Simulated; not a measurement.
**Collinear magnetic orders of free-standing square Fe monolayer**

Does free-standing square Fe monolayer prefer parallel or opposed moments?

Calculated with an electronic-structure code; PBEsol; plane-wave spin-polarised DFT, collinear, PAW, relaxation of atoms; PAW set soft_1.

In doubt: warnings of the run leave room for a lower electronic state (steps 5, 6), so energies may not be the lowest and differences between runs may mislead.

### Step 1. The structure

The cell holds 1 atom: 1 Fe. Cell: a = 3.024 Å, b = 3.024 Å, c = 14.000 Å, α = 90.0°, β = 90.0°, γ = 90.0°. model lattice. Vacuum lies along c.

### Step 2. Coarse relaxation

File input.yaml:

```yaml
crystal:
  lattice:
    - [3.024, 0.0, 0.0]
    - [0.0, 3.024, 0.0]
    - [0.0, 0.0, 14.0]
  atoms:
    - { symbol: Fe, position: [0.0, 0.0, 0.5], spin: 2.8 }
magnetization:
  spin_polarized: true
kpoints:
  mp_grid: { grid: [8, 8, 1] }
hamiltonian:
  xc: pbesol
  pseudopotentials: { kind: paw, paw: { folder: soft_1 }, xc_functional: pbe }
scf:
  occupations: { method: fermi_dirac, width: 0.05 }
  lower_state_search: "off"
relax:
  adjacent_minimum: "off"
  f_tol: 0.05
  max_steps: 40
```

The run is started by

```sh
> dft run input.yaml --threads 4 --pin off --max-ram 8192MiB --backend cpu --events-out ev --progress --plain --runs-dir out
```

Numbers of over 12 decimals in the logs are rounded to 6 here.

The log of the run:

```text
Engine: dft, x86_64-unknown-linux-gnu
Pseudopotentials: kind: paw
Pseudopotential: Fe, paw, valence charge 16, recommended cutoff 420 eV (normal), soft_1/Fe.paw
Functional definition: PBEsol
  exchange = pbesol_x
  correlation = pbesol_c
Crystal: 1 atoms, lattice volume = 128.024 Å³
Basis set: ecut = 420 eV, 2455 PW (Γ), exchange–correlation on 48×48×192 points (8 copies of the dense FFT grid, shifted against one another)
Bands: 14, of which v1, the nominal top of the filled ones, is band 8 counted from 1 (7 counted from 0)
Symmetry: 16 space group operations
Space group: P4/mmm (ITA 123), of the structure as read, at distance tolerance 5.0e-5 Å
Magnetic group: BNS 123.339 (UNI 999), of the structure as read, at distance tolerance 5.0e-5 Å
k-points: 15 of 64
Non-local potential: Fe, projectors of the file, l = 0: 3, l = 1: 2, l = 2: 3, l = 3: 1
PAW form: soft (Blöchl's): semilocal exchange-correlation on the pseudo side does not see the compensation charge
PAW frozen core: Fe, regenerated for the run's functional, and the local potential with it (the file was generated under x = pbe(κ = 0.804, μ = 0.219515), c = pbe(β = 0.066725))
PAW one-centre angular grid: Fe, 590 points (default); XC on 64 Gauss nodes
Initial density: superposition of atomic densities (neutral atoms: chi_scale 0, normalization atom)
Starting moments: Σ|m| = 2.8 μB on 1 of 1 site
Initial wavefunctions: pseudopotential atomic-orbital guess
Functional: x = pbesol(κ = 0.804, μ = 0.123457), c = pbesol(β = 0.046)
SCF iter   1: F=—  HF=-4445.476147 eV  |F-HF|=—  |Δ(HF+E_count)|=         —  Δρ=3.16e-2 (↑3.16e-2 ↓2.10e-2)  dr2=2.79e0  dr2_m=2.08e-1  M=3.113 μB ∫|m|=3.114 μB  β_m=1.00  ethr=3.10e-3  ⟨swp⟩=5.4  Hψ=2260  notcnv=0
preconditioner: auto → LDOS  [metal: Δε(μ)=0.013 eV  Ē_g=6.725 eV  σ=0.050 eV  W_gap=0.07  n_scr=8 (ndim 8)  ℏωp=9.3 eV  f_vac=0.684  D(μ)=5.41/eV (n_scr^D=48)]
spin=Collinear: LDOS preconditioning applied to the charge; magnetization (m = ρ↑ − ρ↓) channel mixes plain (no charge-response kernel on spin).
SCF iter   2: F=—  HF=-4445.278366 eV  |F-HF|=—  |Δ(HF+E_count)|=   1.98e-1  Δρ=1.84e-2 (↑1.84e-2 ↓8.12e-3)  dr2=1.01e0  dr2_m=5.17e-2  M=3.160 μB ∫|m|=3.183 μB  β_m=1.00  ethr=3.10e-3  ⟨swp⟩=2.3  Hψ=950  notcnv=0  defer=13
SCF iter   3: F=—  HF=-4445.148831 eV  |F-HF|=—  |Δ(HF+E_count)|=   1.30e-1  Δρ=9.07e-3 (↑8.09e-3 ↓9.07e-3)  dr2=8.86e-2  dr2_m=6.92e-2  M=3.375 μB ∫|m|=3.393 μB  β_m=1.00  ethr=3.10e-3  ⟨swp⟩=2.9  Hψ=753  notcnv=0  defer=13
SCF iter   4: F=—  HF=-4445.165026 eV  |F-HF|=—  |Δ(HF+E_count)|=   1.62e-2  Δρ=3.17e-3 (↑3.17e-3 ↓2.45e-3)  dr2=3.61e-2  dr2_m=2.14e-3  M=3.400 μB ∫|m|=3.422 μB  β_m=1.00  ethr=5.54e-4  ⟨swp⟩=2.7  Hψ=830  notcnv=0  defer=11
SCF iter   5: F=—  HF=-4445.210226 eV  |F-HF|=—  |Δ(HF+E_count)|=   4.52e-2  Δρ=1.73e-3 (↑1.73e-3 ↓1.19e-3)  dr2=2.03e-3  dr2_m=1.51e-3  M=3.405 μB ∫|m|=3.438 μB  β_m=0.30  ethr=2.26e-4  ⟨swp⟩=2.5  Hψ=671  notcnv=0  defer=10
Mixer restart at iter 5: flushing history
spin-set hold released at iteration 5 (site moments contracting): the magnetisation degrees of freedom join the quasi-Newton model from the next iteration; the mixer history was flushed
SCF iter   6: F=—  HF=-4445.237293 eV  |F-HF|=—  |Δ(HF+E_count)|=   2.71e-2  Δρ=1.32e-3 (↑1.19e-3 ↓1.32e-3)  dr2=1.23e-3  dr2_m=1.37e-3  M=3.406 μB ∫|m|=3.442 μB  β_m=0.65  ethr=1.27e-5  ⟨swp⟩=2.5  Hψ=714  notcnv=0  defer=9
SCF iter   7: F=—  HF=-4445.265263 eV  |F-HF|=—  |Δ(HF+E_count)|=   2.80e-2  Δρ=7.21e-4 (↑7.21e-4 ↓2.95e-4)  dr2=1.93e-4  dr2_m=2.57e-4  M=3.406 μB ∫|m|=3.451 μB  β_m=0.66  ethr=7.69e-6  ⟨swp⟩=2.0  Hψ=822  notcnv=0  defer=9
SCF iter   8: F=—  HF=-4445.265456 eV  |F-HF|=—  |Δ(HF+E_count)|=   1.93e-4  Δρ=4.47e-4 (↑6.59e-5 ↓4.47e-4)  dr2=2.45e-4  dr2_m=6.51e-5  M=3.406 μB ∫|m|=3.454 μB  β_m=0.76  ethr=1.21e-6  ⟨swp⟩=2.1  Hψ=829  notcnv=0  defer=9
SCF iter   9: F=—  HF=-4445.265492 eV  |F-HF|=—  |Δ(HF+E_count)|=   3.52e-5  Δρ=2.14e-4 (↑6.82e-5 ↓2.14e-4)  dr2=9.49e-5  dr2_m=6.74e-6  M=3.406 μB ∫|m|=3.454 μB  β_m=0.66  ethr=1.21e-6  ⟨swp⟩=2.0  Hψ=505  notcnv=0  defer=9
SCF iter  10: F=—  HF=-4445.265484 eV  |F-HF|=—  |Δ(HF+E_count)|=   7.17e-6  Δρ=4.46e-5 (↑3.29e-5 ↓4.46e-5)  dr2=7.56e-6  dr2_m=9.43e-8  M=3.406 μB ∫|m|=3.454 μB  β_m=0.63  ethr=5.93e-7  ⟨swp⟩=1.9  Hψ=503  notcnv=0  defer=9
SCF iter  11: F=-4445.265485 eV  HF=-4445.265484 eV  |F-HF|=8.00e-8  |Δ(HF+E_count)|=   3.96e-9  Δρ=3.17e-6 (↑2.55e-6 ↓3.17e-6)  dr2=3.38e-8  dr2_m=2.77e-9  M=3.406 μB ∫|m|=3.454 μB  ethr=6.25e-10  ⟨swp⟩=3.6  Hψ=1557  notcnv=0
SCF 1 converged in 11 iterations: F = -4445.265485 eV  dr2 = 3.38e-8
[...]
relax step   1: F+E_penalty+E_count = -4445.26548457 eV  Δ(F+E_penalty+E_count) = +0.000e0 eV  max|allowed force component| = 0.000e0 eV/Å  Δτ_max = 0.0000 Å  (11 SCF iters, accepted)
SCF converged after 11 iterations
Magnetization: 3.4059 μB (9.7029 up, 6.2971 down)
Absolute magnetization: 3.4537 μB (∫|ρ↑−ρ↓|)
Spin contamination: 0.0448 ħ² per cell (⟨S²⟩ above its minimum at these occupations)
Per-site moments (μB) at R_I (Å): [(3.348623, 1.2474)]
Free energy (F): -4445.265485 eV
Harris-Foulkes:  -4445.265484 eV  (|F-HF|=8.00e-8)
Internal energy: -4445.239966 eV  (E = F + TS)
E sigma→0 (E₀):  -4445.252725 eV
Entropy (-TS):   -0.025518 eV (-25.518 meV/atom)
Fermi energy:    -1.838092 eV
--- Per-component energies (eV) ---
  E_band       = -539.265346
  E_kinetic    = 320.627742
  E_local      = -7675.328270  (includes V_loc(G=0)·N_el)
  E_nonlocal   = 300.515689
  E_hartree    = 3490.112426
  E_xc         = -102.907035
  E_vxc        = -132.392557  (∫ρ·V_xc dr)
  E_paw        = -1356.175003  (= ΣΔE_a)
  E_vpaw       = -332.927854  (= ΣTr[D̂ρ^β])
  E_aug_tail   = -0.000980  (compensation charges beyond the density's cutoff)
  E_ewald      = 577.736262
  E_core_change = 0.179202  (= ΣΔE_core)
  E_smearing   = -0.025518  (= −TS)
  E_closure    = -0.000000  (closes the sum)
  Σ components = -4445.265485   (vs F -4445.265485, Δ=0.00e0)
--- Forces (eV/Å), atoms counted from 1 ---
  atom   1  Fe     0.00000000     0.00000000     0.00000000
  max |Σ_I F_I| component: 6.35e-28 eV/Å
--- Relaxed structure (1 steps of the walk, 1 accepted, 0 SCFs on fresh bases) ---
  F+E_penalty+E_count = -4445.26548457 eV   max|allowed force component| = 0.000e0 eV/Å
  atoms:
    - { symbol: Fe, position: [0.0, 0.0, 0.5] }
```

Run time: 2.3 s. Hardware: 4 threads of Intel Xeon Platinum 8375C at 2.90GHz (Ice Lake), shared host; peak memory 0.41 GiB; 4.4 s of CPU time.

The forces vanish from the start, and no atom moves.

### Step 3. Relaxing the structure

The geometry of step 2 again, with the k-mesh and the force threshold changed.

input.yaml: that of step 2 with these lines changed.

```diff
@@ -10,3 +10,3 @@
 kpoints:
-  mp_grid: { grid: [8, 8, 1] }
+  mp_grid: { grid: [12, 12, 1] }
 hamiltonian:
@@ -19,3 +19,3 @@
   adjacent_minimum: "off"
-  f_tol: 0.05
-  max_steps: 40
+  f_tol: 0.01
+  max_steps: 60
```

The log of the run:

```text
[...]
Crystal: 1 atoms, lattice volume = 128.024 Å³
Basis set: ecut = 420 eV, 2455 PW (Γ), exchange–correlation on 48×48×192 points (8 copies of the dense FFT grid, shifted against one another)
Bands: 14, of which v1, the nominal top of the filled ones, is band 8 counted from 1 (7 counted from 0)
[... 1 set-up line as in the run before ...]
[...]
k-points: 28 of 144
[...]
Starting moments: Σ|m| = 2.8 μB on 1 of 1 site
[...]
SCF iter   1: F=—  HF=-4445.484156 eV  |F-HF|=—  |Δ(HF+E_count)|=         —  Δρ=3.09e-2 (↑3.09e-2 ↓2.32e-2)  dr2=3.18e0  dr2_m=1.54e-1  M=2.968 μB ∫|m|=2.975 μB  β_m=1.00  ethr=3.10e-3  ⟨swp⟩=5.6  Hψ=4262  notcnv=0
[...]
SCF iter  12: F=-4445.258642 eV  HF=-4445.258642 eV  |F-HF|=5.20e-8  |Δ(HF+E_count)|=   8.49e-7  Δρ=2.41e-6 (↑2.41e-6 ↓1.48e-6)  dr2=2.68e-8  dr2_m=9.03e-10  M=3.388 μB ∫|m|=3.439 μB  ethr=6.25e-10  ⟨swp⟩=3.4  Hψ=2906  notcnv=0
SCF 1 converged in 12 iterations: F = -4445.258642 eV  dr2 = 2.68e-8
[...]
relax step   1: F+E_penalty+E_count = -4445.25864223 eV  Δ(F+E_penalty+E_count) = +0.000e0 eV  max|allowed force component| = 0.000e0 eV/Å  Δτ_max = 0.0000 Å  (12 SCF iters, accepted)
SCF converged after 12 iterations
Magnetization: 3.3878 μB (9.6939 up, 6.3061 down)
Absolute magnetization: 3.4386 μB (∫|ρ↑−ρ↓|, with the PAW one-centre terms)
[...]
Per-site moments (μB) at R_I (Å): [(3.336896, 1.2474)]
Free energy (F): -4445.258642 eV
[...]
Internal energy: -4445.233423 eV  (E = F + TS)
E sigma→0 (E₀):  -4445.246033 eV
Entropy (-TS):   -0.025219 eV (-25.219 meV/atom)
Fermi energy:    -1.826830 eV
[...]
--- Relaxed structure (1 steps of the walk, 1 accepted, 0 SCFs on fresh bases) ---
  F+E_penalty+E_count = -4445.25864223 eV   max|allowed force component| = 0.000e0 eV/Å
  atoms:
    - { symbol: Fe, position: [0.0, 0.0, 0.5] }
```

Wall time 1.5 s (4 threads); peak memory 0.45 GiB.

The forces vanish from the start, and no atom moves.

### Step 4. Order 1, typed as ferro +

A self-consistent run from these starting moments shows which magnetic state they lead to.

All moments start parallel, the simplest order.

input.yaml, the sections that differ from step 3:

```yaml
scf:
  occupations: { method: fermi_dirac, width: 0.05 }
checkpoint:
  write: ground.run
  compress: false
  write_wavefunctions: false
  write_every: 100000
# crystal, magnetization, kpoints, hamiltonian: as in step 3
# relax: removed
```

The log of the run:

```text
[...]
Crystal: 1 atoms, lattice volume = 128.024 Å³
Basis set: ecut = 420 eV, 2455 PW (Γ)
Bands: 14, of which v1, the nominal top of the filled ones, is band 8 counted from 1 (7 counted from 0)
[... 1 set-up line as in the run before ...]
[...]
k-points: 28 of 144
[...]
Starting moments: Σ|m| = 2.8 μB on 1 of 1 site
[...]
SCF iter   1: F=—  HF=-4444.919557 eV  |F-HF|=—  |Δ(HF+E_count)|=         —  Δρ=3.39e-2 (↑3.39e-2 ↓2.33e-2)  dr2=5.24e-1  dr2_m=8.86e-1  M=3.454 μB ∫|m|=3.474 μB  β_m=0.30  ethr=3.10e-3  ⟨swp⟩=5.6  Hψ=4259  notcnv=0
[...]
SCF iter   9: F=-4445.258637 eV  HF=-4445.258637 eV  |F-HF|=1.13e-8  |Δ(HF+E_count)|=   4.70e-8  Δρ=6.04e-6 (↑6.04e-6 ↓3.51e-6)  dr2=9.41e-8  dr2_m=3.29e-9  M=3.388 μB ∫|m|=3.439 μB  ethr=6.25e-10  ⟨swp⟩=1.1  Hψ=1974  notcnv=0
SCF 1 converged in 9 iterations: F = -4445.258637 eV  dr2 = 9.41e-8
[...]
SCF converged after 9 iterations
Magnetization: 3.3878 μB (9.6939 up, 6.3061 down)
Absolute magnetization: 3.4386 μB (∫|ρ↑−ρ↓|, with the PAW one-centre terms)
[...]
Per-site moments (μB) at R_I (Å): [(3.336923, 1.2474)]
Free energy (F): -4445.258637 eV
[...]
Internal energy: -4445.233418 eV  (E = F + TS)
E sigma→0 (E₀):  -4445.246027 eV
Entropy (-TS):   -0.025219 eV (-25.219 meV/atom)
Fermi energy:    -1.826885 eV
[...]
```

Run time: 1.5 s. Hardware: 4 threads; peak memory 0.45 GiB.

Reading the cycles: dr2 is the Hartree energy of the density residual (eV), the measure of convergence; HF is the Harris–Foulkes estimate of the energy, which meets the free energy F at convergence.

Site moment by atom:

```csv
atom,site moment (μB)
Fe1,3.34
```

The run ends ferromagnetic, with moments up to 3.34 μB.

### Step 5. Start 2: antiferro q=(1/2,1/2,0) +−

Wavevectors q are in fractions of the reciprocal vectors of the first cell as typed.

Opposed moments come next; the k mesh has the same density, so that energies compare.

The cell is doubled to 2 atoms to hold this order.

input.yaml, the sections that differ from step 4:

```yaml
crystal:
  lattice:
    - [6.048, 0.0, 0.0]
    - [3.024, 3.024, 0.0]
    - [0.0, 0.0, 14.0]
  atoms:
    - { symbol: Fe, position: [0.0, 0.0, 0.5], spin: 2.8 }
    - { symbol: Fe, position: [0.5, 0.0, 0.5], spin: -2.8 }
kpoints:
  mp_grid: { grid: [6, 12, 1] }
# magnetization, hamiltonian, scf, checkpoint: as in step 4
```

The log of the run:

```text
[...]
Crystal: 2 atoms, lattice volume = 256.048 Å³
Basis set: ecut = 420 eV, 4999 PW (Γ)
Bands: 23, of which v1, the nominal top of the filled ones, is band 16 counted from 1 (15 counted from 0)
[... 1 set-up line as in the run before ...]
[...]
k-points: 16 of 72
[...]
Starting moments: Σ|m| = 5.6 μB on 2 of 2 sites
Starting magnetic order: antiferromagnet; a translation exchanges its spin sublattices: spin-degenerate at every k-point
[...]
the translation (0.5, 0, 0) carries every atom to within crystal.symmetry.tolerance of an atom of its element with the starting moment reversed, but both spin channels are solved: the dense FFT box has an odd point count along it
SCF iter   1: F=—  HF=-8889.400101 eV  |F-HF|=—  |Δ(HF+E_count)|=         —  Δρ=2.85e-2 (↑2.85e-2 ↓2.85e-2)  dr2=1.03e0  dr2_m=1.68e0  M=0.000 μB ∫|m|=7.129 μB  β_m=0.30  ethr=3.10e-3  ⟨swp⟩=6.9  Hψ=3558  notcnv=0
[...]
SCF iter  12: F=-8890.113548 eV  HF=-8890.113548 eV  |F-HF|=1.55e-8  |Δ(HF+E_count)|=   9.36e-9  Δρ=1.72e-6 (↑1.72e-6 ↓1.40e-6)  dr2=1.76e-8  dr2_m=2.43e-9  M=0.000 μB ∫|m|=7.096 μB  ethr=5.52e-11  ⟨swp⟩=1.0  Hψ=1921  notcnv=0
SCF 1 converged in 12 iterations: F = -8890.113548 eV  dr2 = 1.76e-8
[...]
Symmetry: 8 space group operations
k-points: 25 of 72
[...]
Starting moments: Σ|m| = 5.6 μB on 2 of 2 sites; this step starts from the density that it was given
[...]
iter 1 solved again at ethr=5.52e-11 eV; its pass at ethr=3.13e-6 eV (dr2=1.77e-8 eV) is discarded
[...]
SCF iter   7: F=-8890.240001 eV  HF=-8890.240001 eV  |F-HF|=1.78e-9  |Δ(HF+E_count)|=  3.66e-10  Δρ=8.90e-7 (↑8.90e-7 ↓5.05e-7)  dr2=1.34e-9  dr2_m=7.28e-10  M=-0.000 μB ∫|m|=7.030 μB  ethr=4.13e-12  ⟨swp⟩=1.0  Hψ=3774  notcnv=0
SCF 2 converged in 7 iterations: F = -8890.240001 eV  dr2 = 1.34e-9
[...]
SCF iter   2: F=-8890.240001 eV  HF=-8890.240001 eV  |F-HF|=4.25e-9  |Δ(HF+E_count)|=  3.13e-10  Δρ=9.22e-7 (↑7.31e-7 ↓9.22e-7)  dr2=5.51e-9  dr2_m=7.76e-10  M=0.000 μB ∫|m|=7.030 μB  ethr=4.19e-12  ⟨swp⟩=2.7  Hψ=2502  notcnv=0
SCF 3 converged in 2 iterations: F = -8890.240001 eV  dr2 = 5.51e-9
Symmetry: 4 space group operations
[...]
SCF iter   4: F=—  HF=-8890.239987 eV  |F-HF|=—  |Δ(HF+E_count)|=   2.57e-4  Δρ=2.54e-5 (↑2.54e-5 ↓1.27e-5)  dr2=7.43e-7  dr2_m=5.06e-7  M=-0.000 μB ∫|m|=7.030 μB  ethr=3.13e-6  ⟨swp⟩=1.0  Hψ=2908  notcnv=0
an SCF along what the orbitals of the run's state read of its open shells (or to have them read: on a GPU, or by another smearing), with 12 of the crystal's symmetry operations given up (25 k-points in place of 16), reached no lower state that the run goes on to. This is no proof of a minimum
WARN: an SCF from ferromagnetic starting moments (-3.24, -3.24 Bohr magnetons, atom by atom) was not made, by what the run has read of turns of its moments that order reads lower: the deck asks for what bars it, or types moments that do (magnetization.spin_polarized, in the input reference, names some of the keys), or the run goes by scf.lower_state_search: light, the default, which as a rule tries one only behind a  [...]
SCF converged after 2 iterations
Magnetization: 0.0000 μB (16.0000 up, 16.0000 down)
Absolute magnetization: 7.0303 μB (∫|ρ↑−ρ↓|, with the PAW one-centre terms)
[...]
Per-site moments (μB) at R_I (Å): [(3.331698, 1.2474), (-3.331664, 1.2474)]
Free energy (F): -8890.240001 eV
[...]
Internal energy: -8890.181280 eV  (E = F + TS)
E sigma→0 (E₀):  -8890.210641 eV
Entropy (-TS):   -0.058721 eV (-29.361 meV/atom)
Fermi energy:    -1.820335 eV
[...]
--- Band table (eV; the first three rows and the last of 50) ---
  k-point 0 ↑: bands = [... 12 lower, -4.3408, -4.0057, -1.7950, -1.6867, -1.2818, -1.1787, -1.0391, -0.9768, ... 3 higher]
  k-point 1 ↑: bands = [... 12 lower, -4.3263, -4.0094, -1.8017, -1.7528, -1.3183, -1.3025, -1.0695, -0.7136, ... 3 higher]
  k-point 2 ↑: bands = [... 12 lower, -4.2788, -4.0221, -1.9627, -1.8196, -1.4214, -1.3531, -1.1305, -0.2380, ... 3 higher]
  k-point 24 ↓: bands = [... 12 lower, -4.1411, -4.0449, -2.2478, -1.8435, -1.4338, -1.4034, -1.1755, 0.3247, ... 3 higher]
```

Elapsed: 27 s, on 4 threads; peak memory 0.98 GiB.

Site moment by atom:

```csv
atom,site moment (μB)
Fe1,3.33
Fe2,-3.33
```

The run ends antiferromagnetic, with moments up to 3.33 μB, 139 meV an atom above the first run in free energy.

### Step 6. Run 3 (antiferro q=(0,1/2,0) +−)

A self-consistent run from these starting moments shows which magnetic state they lead to.

The cell is doubled to 2 atoms to hold this order.

This run holds the same structure in another cell (a 6.048 → 3.024 Å, b 4.277 → 6.048 Å, γ 45.0 → 90.0°).

input.yaml, the sections that differ from step 5:

```yaml
crystal:
  lattice:
    - [3.024, 0.0, 0.0]
    - [0.0, 6.048, 0.0]
    - [0.0, 0.0, 14.0]
  atoms:
    - { symbol: Fe, position: [0.0, 0.0, 0.5], spin: 2.8 }
    - { symbol: Fe, position: [0.0, 0.5, 0.5], spin: -2.8 }
kpoints:
  mp_grid: { grid: [12, 6, 1] }
# magnetization, hamiltonian, scf, checkpoint: as in step 5
```

The log of the run:

```text
[...]
Crystal: 2 atoms, lattice volume = 256.048 Å³
Basis set: ecut = 420 eV, 4973 PW (Γ)
Bands: 23, of which v1, the nominal top of the filled ones, is band 16 counted from 1 (15 counted from 0)
[... 1 set-up line as in the run before ...]
[...]
k-points: 28 of 72
[...]
Starting moments: Σ|m| = 5.6 μB on 2 of 2 sites
[...]
SCF converged after 14 iterations
Magnetization: -0.0000 μB (16.0000 up, 16.0000 down)
Absolute magnetization: 7.0028 μB (∫|ρ↑−ρ↓|)
[...]
Per-site moments (μB) at R_I (Å): [(3.355589, 1.2474), (-3.355596, 1.2474)]
Free energy (F): -8890.310237 eV
[...]
Internal energy: -8890.262303 eV  (E = F + TS)
E sigma→0 (E₀):  -8890.286270 eV
Entropy (-TS):   -0.047934 eV (-23.967 meV/atom)
Fermi energy:    -1.658941 eV
[...]
```

Wall time 13 s (4 threads); peak memory 1 GiB; 48 s of CPU time.

Site moment by atom:

```csv
atom,site moment (μB)
Fe1,3.36
Fe2,-3.36
```

The run ends antiferromagnetic, with moments up to 3.36 μB, 104 meV an atom above the first run in free energy.

### Step 7. The states side by side

Lowest of the starts tried; no proof of the ground state. Ranking, by row:

```csv
typed order,final state,order kept,energy over the lowest (meV an atom),energy (meV a magnetic atom),largest moment (μB),net moment (μB a cell),atoms
ferro +,ferromagnetic,yes,0,0,3.337,3.388,1
"antiferro q=(0,1/2,0) +-",antiferromagnetic,yes,103.5,103.5,3.356,0,2
"antiferro q=(1/2,1/2,0) +-",antiferromagnetic,yes,138.6,138.6,3.332,0,2
```

### Step 8. Against a Heisenberg model

Couplings from a run on the lowest state (constrained moments), the nearest shells, then any above a tenth of the largest J:

```csv
pair,distance (Å),mean J (meV),range within the shell (meV)
Fe–Fe,3.02,17.2,0
Fe–Fe,4.28,5.96,0
```

With E = −Σ J e·e over ordered pairs, summed pair by pair out to 6.05 Å, the orders cost (meV a magnetic atom):

```csv
typed order,self-consistent,from the couplings
ferro +,0.0,0.0
"antiferro q=(0,1/2,0) +-",103.5,116.4
"antiferro q=(1/2,1/2,0) +-",138.6,137.5
```

### Step 9. Outcome

| Property | Result |
| --- | --- |
| lowest state found | ferromagnetic (typed ferro +) |
| largest site moment in that state | 3.34 μB |
| net moment a cell in that state | 3.39 μB |
| next state | antiferromagnetic, 104 meV a magnetic atom higher |

What this shows: Of the runs that finished, the ferromagnetic state from the start «ferro +» lies lowest, with moments up to 3.34 μB, 104 meV a magnetic atom below the next, an antiferromagnetic state. The moments on Fe change by no more than 1 % between the orders, so they keep their size. A coupling run on the lowest state with moments reads a negative rotation (-0.20 meV a cell at q = (0.10, 0.10, 0.00) of its cell, a point of a coarse mesh), so another order, collinear or not, may lie lower; for orders in the ranking the self-consistent energies outweigh this reading. The couplings rank the orders as the self-consistent runs do; the largest miss is 12.9 meV, on an order at 104 meV.

What this leaves open: Only free energies at a smearing of 0.05 eV are compared; with states at the Fermi level the differences shift at zero width. Only 3 distinct collinear end states were compared; further patterns, canted and longer-period orders are not in the ranking.

[Logs and program files are shortened in this print: banners, set-up blocks, solver, clock and traceback lines can be left out without a mark of their own.]

[Logs are printed without paths, hosts, clocks, repeated set-up lines and the standing remarks that a program may print on its own settings, such as how far it seeks lower states.]

[Hosts, paths, dates, database ids (printed as entryN), source tags and the programs' standing remarks are cut or masked in the printed files.]

[Where a cell is said to come from a database of computed structures, the database is the Materials Project.]
